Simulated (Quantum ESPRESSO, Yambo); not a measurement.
# A GW chain in Yambo: InO (GaSe-type monolayer), part 2 of 2

Aim: the G0W0 gap of InO (GaSe-type monolayer) on PBE, step by step.

Quantum ESPRESSO 7.5 and Yambo 5.3.0; PBE and many-body steps on it, plane waves. Known limits of the many-body steps: not at the basis limit; exchange with frozen shells missing; no spin-orbit coupling.

So far. Step 3 (Bands along the symmetry lines): The gap is 0.387 eV, as in the run before at this level. Step 4 (Empty states on the mesh, 6×6×1 mesh, 56 bands): On this mesh the gap is 0.387 eV.

## Step 5: Conversion and set-up

This step: Yambo 5.3.0; conversion and set-up on PBE, plane waves, norm-conserving pseudopotentials.

The states are converted to the many-body program's format and the q mesh is built.

Launch:

```
(cd o/x.save; p2y > p2y.log; mv SAVE ../..); yambo > setup.log
```

What it wrote:

```text
 Yambo, version 5.3.0

 [02] CORE Variables Setup
 =========================

  [02.01] Unit cells
  ==================

  Cell kind             :  HCP
  Atoms in the cell     :  In  O
  number of In atoms    :  2
  number of O  atoms    :  2

  List of atomic masses
  Mass of In    :  114.8200
  Mass of O     :  15.99900

  List of atomic coordinates    : [cc]
  In1       : -0.26272E-09   3.7610       19.705      order 1
  In2       : -0.26272E-09   3.7610       14.310      order 2
  O1       :   3.25714   1.88051  21.20015  order 3
  O2       :   3.25714   1.88051  12.81492  order 4

  Alat factors          :   6.51427   5.64152  34.01507 [a.u.]
  Direct lattice volume :   1250.07    [a.u.]
  Direct lattice vectors:  A[ 1 ]  A[ 2 ]  A[ 3 ]
   A[ 1 ]:   1.0000     -0.33497E-10   0.0000      [iru]
    6.5143     -0.18897E-09   0.0000      [cc]
   A[ 2 ]: -0.500000  1.000000  0.000000  [iru]
  -3.257135  5.641524  0.000000  [cc]
   A[ 3 ]:  0.000000  0.000000  1.000000  [iru]
    0.00000   0.00000  34.01507  [cc]

  Recip. lattice volume :  0.198429 [a.u.]
  Recip. lattice vectors:  B[ 1 ]  B[ 2 ]  B[ 3 ]
   B[ 1 ]:  1.000000  0.500000  0.000000  [iku]
   0.964526  0.556869 -0.000000  [cc]
   B[ 2 ]:  0.33497E-10   1.0000       0.0000      [iku]
   0.32308E-10   1.1137      -0.0000      [cc]
   B[ 3 ]:  0.000000  0.000000  1.000000  [iku]
  -0.000000 -0.000000  0.184718  [cc]

  [02.02] Symmetries
  ==================

  Inversion symmetry    : yes
  Spatial inversion     : no
  Inversion index       :  13
  K-space Time-reversal : yes
  Magnetic symmetries   : no
  Time-reversal derived K-space symmetries:  13  24
  Group table correct   : yes
  Symmetries units      :  [cc]

   [S  1]:   1.0000      0.92458E-26   0.0000      0.62249E-16   1.0000       0.0000       0.0000       0.0000       1.0000
   [S  2]:  -1.0000      0.58018E-10   0.0000      0.33497E-10   1.0000       0.0000       0.0000       0.0000      -1.0000
   [S  3]: -0.500000  0.866025  0.000000 -0.866025 -0.500000  0.000000  0.000000  0.000000  1.000000
[...]
[S  9]: -0.500000 -0.866025  0.000000  0.866025 -0.500000  0.000000  0.000000  0.000000 -1.000000
   [S 10]: -0.500000  0.866025  0.000000 -0.866025 -0.500000  0.000000  0.000000  0.000000 -1.000000
     [... 12 further rows ...]
   [S*23]: -0.500000 -0.866025 -0.000000 -0.866025  0.500000 -0.000000 -0.000000 -0.000000 -1.000000
   [S*24]: -0.500000  0.866025 -0.000000  0.866025  0.500000 -0.000000 -0.000000 -0.000000 -1.000000

  [02.03] Reciprocal space
  ========================

  nG shells         :   4870
  nG charge         :  103413
  nG WFs            :  15817
  nC WFs            :  12949
  G-vecs. in first 80 shells:  [ Number ]
    1   3   5   7   9  11  13  19  31
    43   55   57   69   81   83   95   97  109
   111  123  129  141  153  165  177  179  191
[...]
K/Q-points units:
  rlu = crystal or reduced units; cc = cartesian coordinates; iku = interal k-units

  K [1]          [rlu]:  0.000000  0.000000  0.000000
         WF components:  12949
  K [2]          [rlu]: -0.71410E-27  0.16667       0.0000
         WF components:  12849
  K [3]          [rlu]: -0.62750E-26  0.33333       0.0000
         WF components:  12889
  K [4]          [rlu]:  0.22232E-26 -0.50000       0.0000
         WF components:  12924
  K [5]          [rlu]:  0.166667  0.166667  0.000000
         WF components:  12889
  K [6]          [rlu]:  0.166667  0.333333  0.000000
         WF components:  12907
  K [7]          [rlu]:  0.333333  0.333333  0.000000
         WF components:  12897

  [02.05] Energies & Occupations
  ==============================

  [X] === General ===
  [X] Electronic Temperature                        :  0.000000  0.000000 [eV K]
  [X] Bosonic    Temperature                        :  0.000000  0.000000 [eV K]
  [X] Finite Temperature mode                       : no
  [X] El. density                                   :  0.20514E+24 [cm-3]
  [X] Fermi Level                                   : -1.089190 [eV]

  [X] === Gaps and Widths ===
  [X] Conduction Band Min                           :  0.387246 [eV]
  [X] Valence Band Max                              :  0.000000 [eV]
  [X] Filled Bands                                  :  19
  [X] Empty Bands                                   :   20   56
  [X] Direct Gap                                    :  1.115911 [eV]
  [X] Direct Gap localized at k                     :  1
  [X] Indirect Gap                                  :  0.387246 [eV]
  [X] Indirect Gap between kpts                     :   7   1
  [X] Last valence band width                       :  0.728665 [eV]
  [X] 1st conduction band width                     :  2.931846 [eV]

  E @ K [1]:  [eV]
  -17.65214 -17.63210 -13.58815 -13.58815 -13.54520 -13.54520 -13.51676 -13.32976
[...]
occ @ K [1]
[...]
E @ K [2]:  [eV]
[...]
occ @ K [2]
[...]
E @ K [3]:  [eV]
[...]
occ @ K [3]
[...]
E @ K [4]:  [eV]
[...]
occ @ K [4]
[...]
E @ K [5]:  [eV]
[...]
occ @ K [5]
[...]
E @ K [6]:  [eV]
[...]
occ @ K [6]
[...]
E @ K [7]:  [eV]
[...]
occ @ K [7]
[...]
0.000000  0.000000  0.000000  0.000000  0.000000  0.000000  0.000000  0.000000
   0.000000  0.000000  0.000000  0.000000  0.000000  0.000000  0.000000  0.000000

 [03] Transferred momenta grid and indexing
 ==========================================

 IBZ Q-points                                      :   7
 BZ  Q-points                                      :   36

 K/Q-points units:
 rlu = crystal or reduced units; cc = cartesian coordinates; iku = interal k-units

 Q [1]          [rlu]:  0.000000  0.000000  0.000000
 Q [2]          [rlu]:  0.11980E-16  0.16667       0.0000
 Q [3]          [rlu]:  0.23960E-16  0.33333       0.0000
 Q [4]          [rlu]: -0.35939E-16 -0.50000       0.0000
 Q [5]          [rlu]:  0.166667  0.166667  0.000000
 Q [6]          [rlu]:  0.166667  0.333333  0.000000
 Q [7]          [rlu]:  0.333333  0.333333  0.000000

  [03.01] X indexes
  =================

   [03.01.01] Sigma indexes
   ========================

 [06] Game Over & Game summary
```

## Step 6: Screening and self-energy, 6×6×1 mesh, 56 bands, screening to 74.8 eV

G0W0 replaces the xc potential by the self-energy, built once from these orbitals. Only a window of levels is corrected, while the sums run over the empty bands that the input names.

This step: G0W0 on PBE, plane waves, norm-conserving pseudopotentials.

Contents of gw1.in:

```
HF_and_locXC
gw0
dyson
ppa
em1d
rim_cut
rim_w
RandQpts= 3000000
RandGvec= 100 RL
CUTGeo= "slab z"
RandGvecW= 9 RL
EXXRLvcs= 72 Ry
VXCRLvcs= 288 Ry
Chimod= "HARTREE"
% BndsRnXp
 1 | 56 |
%
NGsBlkXp= 5.5 Ry
% LongDrXp
 1 | 1 | 0 |
%
% GbndRnge
 1 | 56 |
%
DysSolver= "n"
ExtendOut
PPAPntXp= 27.21138 eV
% QPkrange
 1 | 7 | 13 | 25 |
%
```

Launch:

```
OMP_NUM_THREADS=1 mpirun -n 4 yambo -F gw1.in -J gw1 -C gw1 > gw1.log
```

What it wrote:

```text
 Yambo, version 5.3.0

 [02] CORE Variables Setup
 =========================

  [... cell, symmetries and grids as in the set-up ...]

  [02.05] Energies & Occupations
  ==============================

  [X] === General ===
  [X] Electronic Temperature                        :  0.000000  0.000000 [eV K]
  [X] Bosonic    Temperature                        :  0.000000  0.000000 [eV K]
  [X] Finite Temperature mode                       : no
  [X] El. density                                   :  0.20514E+24 [cm-3]
  [X] Fermi Level                                   : -1.089190 [eV]

  [X] === Gaps and Widths ===
  [X] Conduction Band Min                           :  0.387246 [eV]
  [X] Valence Band Max                              :  0.000000 [eV]
  [X] Filled Bands                                  :  19
  [X] Empty Bands                                   :   20   56
  [X] Direct Gap                                    :  1.115911 [eV]
  [X] Direct Gap localized at k                     :  1
  [X] Indirect Gap                                  :  0.387246 [eV]
  [X] Indirect Gap between kpts                     :   7   1
  [X] Last valence band width                       :  0.728665 [eV]
  [X] 1st conduction band width                     :  2.931846 [eV]

 [03] Transferred momenta grid and indexing
 ==========================================

 IBZ Q-points                                      :   7
 BZ  Q-points                                      :   36

 K/Q-points units:
 rlu = crystal or reduced units; cc = cartesian coordinates; iku = interal k-units

 Q [1]          [rlu]:  0.000000  0.000000  0.000000
 Q [2]          [rlu]:  0.11980E-16  0.16667       0.0000
 Q [3]          [rlu]:  0.23960E-16  0.33333       0.0000
 Q [4]          [rlu]: -0.35939E-16 -0.50000       0.0000
 Q [5]          [rlu]:  0.166667  0.166667  0.000000
 Q [6]          [rlu]:  0.166667  0.333333  0.000000
 Q [7]          [rlu]:  0.333333  0.333333  0.000000

 [04] Coloumb potential Random Integration (RIM)
 ===============================================

 Performing RIM of v_slab

  [04.01] RIM initialization
  ==========================

  * Diagonal components only detected *

  8 x (sBL volume)        :  0.044095 [a.u.]
  sBZ random points       :  3000000
  Points outside the sBZ  :  24000829
  RL volume               :  0.198429 [a.u.]
  Integrated volume       :  0.198423 [a.u.]

  [04.02] RIM integrals
  =====================

  Gamma point sphere radius             :  0.043585 [a.u.]
  Points outside the sphere             :  2398884
  [Int_sBZ(q=0) 1/q^2]*(Vol_sBZ)^(-1/3) =:  7.623623
                                 should be <:  7.795600

  Summary of Coulomb integrals for non-metallic bands |Q|[au] RIM/Bare

  Q [1] 0.100000E-4 0.977939 * Q [2] 0.185623 1.075084
  Q [5] 0.321509 1.042061 * Q [3] 0.371246 1.033388
  Q [6] 0.491113 1.019959 * Q [4] 0.556869 1.015640
  Q [7] 0.643017 1.011648
  Non-periodic chartesian directions : none
  Optical renormalization            :  34.01507 [au]
  Polarizability dimension           : length

 [05] Coloumb potential CutOffslab
 =================================

 Cut directionsZ
 Slab Cutoff:Z
 Symmetry test passed : yes

 [06] Dipoles
 ============

  [06.01] Setup: observables and procedures
  =========================================

  [WARNING] [x,Vnl] slows the Dipoles computation. To neglect it rename the ns.kb_pp file

 [07] Dynamic Dielectric Matrix (PPA)
 ====================================

 [WR./gw1//ndb.pp]---------------------------------------------------------------
  Brillouin Zone Q/K grids (IBZ/BZ)                :    7   36    7   36
  RL vectors                                       :  15831 [WF]
  Coulomb cutoff potential                         : slab z
  Electronic Temperature                           :  0.000000 [K]
  Bosonic    Temperature                           :  0.000000 [K]
  PPA    diel. fun.  energies                      : Perdew, Burke & Ernzerhof(X)+Perdew, Burke & Ernzerhof(C)
  wavefunctions                                    : Perdew, Burke & Ernzerhof(X)+Perdew, Burke & Ernzerhof(C)
  Global Gauge                                     : length
  X matrix size                                    :   345
  X band range                                     :    1   56
  X e/h energy range                               : -1.000000 -1.000000 [eV]
  X Time ordering                                  : R
  X Hxc Kernel                                     : HARTREE
  X Drude frequency                                :  0.000000  0.000000
  X poles                                          :  100.0000 [o/o]
  RL vectors in the sum                            :  15831
  [r,Vnl] included                                 : yes
  Field direction                                  :  0.707107E-5  0.707107E-5   0.00000
  BZ energy Double Grid                            : no
  BZ energy DbGd points                            : 0
  BZ Q point size factor                           : -1.000000
  X Optical Averaged directions                    : none

 [08] Local Exchange-Correlation + Non-Local Fock
 ================================================

 [VXC] Plane waves :  103413
 [EXS] Plane waves :  12973

 QP @ state[ 1 ] K range:   1   7
 QP @ state[ 1 ] b range:  13  25

 [xc] Functional : Perdew, Burke & Ernzerhof(X)+Perdew, Burke & Ernzerhof(C)
 [xc] LIBXC used to calculate xc functional
  PP Number of Atomic Species                      :  2
  NLCC RL compoments                               :  103413
  PP Number of Atomic Species                      :  2
  NLCC RL compoments                               :  103413

 [xc] E_xc :  -21.85575 [Ha]
      E_xc :  -43.71151 [Ry]

  Local XC kind (lXC) : Perdew, Burke & Ernzerhof(X)+Perdew, Burke & Ernzerhof(C)
  Non-Local XC kind (nlXC) : Hartree-Fock

  Corrections @ K [1] :  [eV]
 <13|nlXC|13> = -17.02280 -0.11373E-16 <13|lXC|13> = -11.71333  0.000000
 <14|nlXC|14> = -21.38370  0.34814E-17 <14|lXC|14> = -16.30556  0.000000
 <15|nlXC|15> = -24.20591 -0.87861E-17 <15|lXC|15> = -19.72550  0.000000
 <16|nlXC|16> = -24.20591  0.58365E-17 <16|lXC|16> = -19.72552 -0.18882E-15
 <17|nlXC|17> = -24.20488 -0.38454E-17 <17|lXC|17> = -19.80917  0.000000
 <18|nlXC|18> = -24.20488  0.11021E-16 <18|lXC|18> = -19.80917 -0.18882E-15
 <19|nlXC|19> = -20.73106  0.62001E-17 <19|lXC|19> = -16.90156 -0.37763E-15
 <20|nlXC|20> = -10.68029 -0.22187E-18 <20|lXC|20> = -13.13182  0.18882E-15
 <21|nlXC|21> = -7.408578  0.10942E-17 <21|lXC|21> = -10.71422  0.000000
 <22|nlXC|22> = -0.385604  0.45339E-19 <22|lXC|22> = -1.177122  0.000000
[...]
Corrections @ K [2] :  [eV]
[...]
Corrections @ K [3] :  [eV]
[...]
Corrections @ K [4] :  [eV]
[...]
Corrections @ K [5] :  [eV]
[...]
Corrections @ K [6] :  [eV]
[...]
Corrections @ K [7] :  [eV]
[...]
<21|nlXC|21> = -7.128179 -0.30730E-19 <21|lXC|21> = -11.19828  0.94408E-16
 <22|nlXC|22> = -11.09166 -0.58838E-18 <22|lXC|22> = -16.07232  0.18882E-15
 <23|nlXC|23> = -7.857280  0.42586E-18 <23|lXC|23> = -13.01980  0.47204E-16
 <24|nlXC|24> = -7.642530 -0.96936E-18 <24|lXC|24> = -12.75984  0.000000
 <25|nlXC|25> = -3.891175  0.23587E-18 <25|lXC|25> = -8.080588 -0.47204E-16

  [08.01] Hartree-Fock occupations report
  =======================================

  [Hartree-Fock] === General ===
  [Hartree-Fock] Electronic Temperature             :  0.000000  0.000000 [eV K]
  [Hartree-Fock] Bosonic    Temperature             :  0.000000  0.000000 [eV K]
  [Hartree-Fock] Finite Temperature mode            : no
  [Hartree-Fock] El. density                        :  0.20514E+24 [cm-3]
  [Hartree-Fock] Fermi Level                        : -1.089190 [eV]

  [Hartree-Fock] === Gaps and Widths ===
  [Hartree-Fock] Conduction Band Min                :  2.838773 [eV]
  [Hartree-Fock] Valence Band Max                   : -2.388167 [eV]
  [Hartree-Fock] Filled Bands                       :  19
  [Hartree-Fock] Empty Bands                        :   20   56
  [Hartree-Fock] Direct Gap                         :  7.396939 [eV]
  [Hartree-Fock] Direct Gap localized at k          :  1
  [Hartree-Fock] Indirect Gap                       :  5.226940 [eV]
  [Hartree-Fock] Indirect Gap between kpts          :   7   1
  [Hartree-Fock] Last valence band width            :  2.169999 [eV]
  [Hartree-Fock] 1st conduction band width          :  4.332566 [eV]

 [09] Dyson equation: Newton solver
 ==================================

  [09.01] RIM-W interpolation
  ===========================

  [WARNING] RIM-W works only for 2D semiconductors with slab cutoff
  Found compatible q grid: 2D
  q_min[ 1 ]:  0.16667      0.38985E-11   0.0000     [rlu]
   0.166667  0.083333  0.000000 [iku]
  q_min[ 2 ]:  0.11980E-16  0.16667       0.0000     [rlu]
   0.55828E-11  0.16667       0.0000     [iku]
  G-vectors :   9
  G-vectors loaded:   65
  Number of interpolated frequencies:  2

  Evaluating coefficients q = 0
  Evaluating coefficients q = 0

  [09.02] RIM-W integrals
  =======================

  8 x (sBL volume)        :  0.044095 [a.u.]
  sBZ random points       :  3000000
  Points outside the sBZ  :  24000829
  RL volume               :  0.198429 [a.u.]
  Integrated volume       :  0.198423 [a.u.]

  [09.03] RIM integrals
  =====================

  Comparison between head Wc = W - v averages: < Wc > [au] RIM-W/RIM

   < -Wc [Q = 1] > 0.267357E-1 0.242656E-4 * < -Wc [Q = 2] > 0.003987 0.003791
   < -Wc [Q = 3] > 0.687019E-3 0.673102E-3 * < -Wc [Q = 4] > 0.228430E-3 0.225881E-3
   < -Wc [Q = 5] > 0.100464E-2 0.979848E-3 * < -Wc [Q = 6] > 0.327008E-3 0.323408E-3
   < -Wc [Q = 7] > 0.154153E-3 0.153279E-3

  Comparison between head Wc = W - v averages: < Wc > [au] RIM-W/RIM

   < -Wc [G = 1,G`=0] > 0.267357E-1 0.242656E-4 * < -Wc [G = 2,G`=0] >-0.002402 0.000000
   < -Wc [G = 3,G`=0] >-0.002402 0.000000 * < -Wc [G = 4,G`=0] > 0.489577E-4  0.00000
   < -Wc [G = 5,G`=0] > 0.489577E-4  0.00000 * < -Wc [G = 6,G`=0] > 0.140593E-3  0.00000
   < -Wc [G = 7,G`=0] > 0.140593E-3  0.00000 * < -Wc [G = 8,G`=0] >-0.370699E-4  0.00000
   < -Wc [G = 9,G`=0] >-0.370699E-4  0.00000

 [10] G0W0 (W PPA)
 =================

 [  GW  ] Bands range     :    1   56
 [GW/PPA] G damping       :  0.100000 [eV]

 QP @ state[ 1 ] K range:   1   7
 QP @ state[ 1 ] b range:  13  25

  Sc/G bands                                       :    1   56
  Sc/G damping                                     :  0.100000 ev
  Sc bands terminator                              : no
  Sx RL components                                 :  12973

  QP @ state[ 1 ] K range                          :   1   7
  QP @ state[ 1 ] b range                          :  13  25
  GF energies kind                                 : Perdew, Burke & Ernzerhof(X)+Perdew, Burke & Ernzerhof(C)
  GF WF`s kind                                     : Perdew, Burke & Ernzerhof(X)+Perdew, Burke & Ernzerhof(C)
  Xs energies kind                                 : Perdew, Burke & Ernzerhof(X)+Perdew, Burke & Ernzerhof(C)
  Xs WF`s kind                                     : Perdew, Burke & Ernzerhof(X)+Perdew, Burke & Ernzerhof(C)

 [14] Game Over & Game summary
```

This step gave:

| Property | Result |
| --- | --- |
| G0W0 gap on the mesh | 1.848 eV |
| starting gap on the mesh | 0.3872 eV |
| k of the valence top | 0.1667, 0.1667, 0 |
| k of the conduction bottom | 0, 0, 0 |
| least direct G0W0 gap on the computed points | 2.307 eV |
| Z at the valence top | 0.7459 |
| Z at the conduction bottom | 0.7862 |

The gap on the mesh goes from 0.39 eV to 1.85 eV, a correction of +1.46 eV.

Limits: finite bands, cutoff and mesh; exchange with frozen shells missing; no spin-orbit coupling. v1 is the top filled band, c1 the lowest empty one. The levels before and after the correction (eV, zero at the valence-band top of each column):

```csv
,conduction bottom,valence top
Kohn-Sham,0.39,0.00
G0W0,1.85,0.00
```

```csv
,level,energy (eV)
Kohn-Sham,Γ v3-v2,-1.688
Kohn-Sham,Γ v1,-0.729
Kohn-Sham,Γ c1,0.387
Kohn-Sham,Γ c2,3.292
Kohn-Sham,Γ c3,6.012
Kohn-Sham,(0.167 0.167 0) v3,-2.449
Kohn-Sham,(0.167 0.167 0) v2,-2.076
Kohn-Sham,(0.167 0.167 0) v1,-0.251
Kohn-Sham,(0.167 0.167 0) c1,2.698
Kohn-Sham,(0.167 0.167 0) c2,4.686
Kohn-Sham,(0.167 0.167 0) c3,5.519
G0W0,Γ v3-v2,-1.153
G0W0,Γ v1,-0.459
G0W0,Γ c1,1.848
G0W0,Γ c2,4.585
G0W0,Γ c3,6.311
G0W0,(0.167 0.167 0) v3,-2.210
G0W0,(0.167 0.167 0) v2,-1.899
G0W0,(0.167 0.167 0) v1,0.000
G0W0,(0.167 0.167 0) c1,4.559
G0W0,(0.167 0.167 0) c2,6.041
G0W0,(0.167 0.167 0) c3,7.299
```

## Step 7: Where the time went

Times are wall times on the hardware named with each run, good to a factor of about two.

```csv
step,time,memory (GiB)
ground state,31 s,0.59
bands along the symmetry lines,12 s,0.44
empty states on the mesh,13 s,0.6
```

## Step 8: What came out

```json
{
 "PBE gap": "0.39 eV, indirect",
 "G0W0 gap on the mesh": "1.85 eV",
 "GW settings": "6×6×1 mesh, 56 bands, screening to 74.8 eV, Godby-Needs plasmon pole",
 "known limits": "not at the basis limit; exchange with frozen shells missing; no spin-orbit coupling"
}
```

In words: G0W0 moves the gap on the mesh from 0.39 eV to 1.85 eV (+1.46 eV), with Z of 0.75 and 0.79 at the edges. The dearest step here is «screening and self-energy». Bands and cutoff are finite, so the gap is not at the basis limit. The miss can reach some tenths of an eV and take either sign; the mesh is an error of its own. The norm-conserving file of at least one element keeps a d shell over frozen s and p shells of the same row. Exchange with those shells is missing from the self-energy, an error of 0.3 to 0.9 eV in cases checked, whose sign depends on which edge lies on those atoms. The many-body steps are scalar-relativistic: spin-orbit coupling is not in them.

[Paths, hosts, dates, memory and timing lines, banners, echoed tables and standing remarks are left out of the program output.]

[Logs are printed without paths, hosts, clocks, repeated set-up lines and the standing remarks that a program may print on its own settings, such as how far it seeks lower states.]

[Runs of the session that timed out or met a known fault of the program may be left out.]

[Hosts, paths, dates, database ids (printed as entryN), source tags and the programs' standing remarks are cut or masked in the printed files.]
